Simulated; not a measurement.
Entries from a set of simulations; values are calculated unless marked as measured.

```json
{"subject": "Is Al-Rh stack of (111) layers a stable metal?", "lattice_ang": [[2.7096, -0.0, -0.0], [-1.3548, 2.3466, 0.0], [-0.0, -0.0, 28.1879]], "atoms": [["Al", 0.0, 1.0, 0.1997], ["Rh", 0.3333, 0.6667, 0.2683]], "method": "DFT PBEsol, scalar-relativistic, plane waves, PAW; PAW set soft_1", "program": "unnamed code", "settings_of_one_run": "cutoff 420 eV, 9×9×1 k-mesh, Methfessel-Paxton occupations, smearing width 0.2 eV, 3×3×1 q-mesh, PAW set soft 1", "cost": "8 runs, 3.8 min in all on 4 threads of Arm Neoverse V1, shared host (the runs of this entry)", "notes": "Values taken over the cell’s volume include its vacuum. The program’s warnings: eigensolver not converged and vibrations at or below zero. The structure is a hand-built model. The structure was built by hand as an ordered model, and its stability against other phases was not tested.", "results": {"phonon_run_of_the_rows_without_a_label_of_their_own": "PBEsol, q 3×3×1, k 9×9×1", "softest_mode_on_the_q_mesh": "47.7 cm⁻¹ at q = (-0.333, -0.333, 0)", "highest_frequency_solved_or_plainly_interpolated": "391 cm⁻¹"}}
```

[Logs are printed without paths, hosts, clocks, repeated set-up lines and the standing remarks that a program may print on its own settings, such as how far it seeks lower states.]

[Hosts, paths, dates, database ids (printed as entryN), source tags and the programs' standing remarks are cut or masked in the printed files.]
